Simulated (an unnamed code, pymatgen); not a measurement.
# Simulating diffraction from KCdCuSe2

Aim: the powder lines of KCdCuSe2, from the structure by a short script. A made-up structure: cell and coordinates come from a PBE relaxation of a made-up starting structure.

Library: pymatgen 2026.9.24; kinematic powder X-ray diffraction, neutral independent atoms without anomalous dispersion, Lorentz-polarisation factor of an unpolarised beam without monochromator.

## Run 1: Co Kα1 X-rays, λ = 1.78896 Å

POSCAR:

```
sample
1.0
    4.2165957900     0.0000000000     0.0000000000
    0.0000000000     4.2165957900     0.0000000000
    0.0000000000     0.0000000000    14.3324560700
Cd Se Cu K
2 4 2 2
Direct
0.00000000 0.50000000 0.25000000
0.50000000 0.00000000 0.75000000
0.00000000 0.00000000 0.36378000
0.50000000 0.50000000 0.13622000
0.50000000 0.50000000 0.86378000
0.00000000 0.00000000 0.63622000
0.50000000 0.00000000 0.25000000
0.00000000 0.50000000 0.75000000
0.00000000 0.00000000 0.00000000
0.50000000 0.50000000 0.50000000
```

Contents of run.py:

```python
from pymatgen.analysis.diffraction.xrd import XRDCalculator
from pymatgen.core import Structure

s = Structure.from_file("POSCAR")
print(s.composition.formula, "|", len(s), "sites | density %.3f g/cm^3" % s.density)
calc = XRDCalculator(wavelength="CoKa1", debye_waller_factors={"Cd": 0.36, "Se": 0.36, "Cu": 0.4, "K": 0.47})
pat = calc.get_pattern(s, two_theta_range=(10, 80))
print("2theta      d       I   hkl x multiplicity")
for tt, d, i, hkls in zip(pat.x, pat.d_hkls, pat.y, pat.hkls):
    if i >= 0.5:
        print("%7.3f %7.4f %7.2f  " % (tt, d, i) + " ".join("(" + " ".join(map(str, h["hkl"])) + ")x%d" % h["multiplicity"] for h in hkls))
```

```console
$ python run.py
```

```text
K2 Cd2 Cu2 Se4 | 10 sites | density 4.861 g/cm^3
2theta      d       I   hkl x multiplicity
 14.341  7.1662  100.00  (0 0 2)x2
 25.550  4.0452   23.98  (1 0 1)x8
 28.912  3.5831    3.84  (0 0 4)x2
 32.871  3.1614   68.98  (1 0 3)x8
 37.923  2.7528   58.53  (1 1 2)x8
 43.981  2.3887    1.46  (0 0 6)x2
 44.336  2.3706   12.26  (1 0 5)x8
 45.944  2.2919   72.58  (1 1 4)x8
 50.208  2.1083   45.93  (2 0 0)x4
 52.495  2.0226   15.35  (2 0 2)x8
 57.166  1.8696    5.49  (2 1 1)x16
 57.346  1.8642   34.38  (1 1 6)x8
 58.110  1.8418    6.12  (1 0 7)x8
 58.979  1.8171    1.75  (2 0 4)x8
 59.904  1.7916   11.54  (0 0 8)x2
 61.322  1.7540   21.52  (2 1 3)x16
 68.927  1.5807    1.46  (2 0 6)x8
 69.191  1.5754    6.12  (2 1 5)x16
 73.740  1.4908   13.89  (2 2 0)x4
 75.592  1.4595    5.02  (2 2 2)x8
 77.231  1.4332    2.62  (0 0 10)x2
 79.502  1.3988    1.10  (3 0 1)x8
```

Run time: 1.6 s on 4 threads of Intel(R) Xeon(R) Platinum 8488C (Sapphire Rapids), with other jobs on the host, peak memory 0.16 GiB.

22 lines are printed; the strongest is 002 at 14.34° (d = 7.166 Å).

**Reading.** The cell of run 1 is tetragonal, I-4m2. All indices obey h+k+l=2n, so the lattice is body-centred (I). The space group sets no further condition on zones or rows. Absences alone leave I4, I-4, I4/m, I422, I4mm, I-4m2, I-42m and I4/mmm; intensities must choose among them.

[Logs are printed without paths, hosts, clocks, repeated set-up lines and the standing remarks that a program may print on its own settings, such as how far it seeks lower states.]

[A formula made up here can match a known compound.]
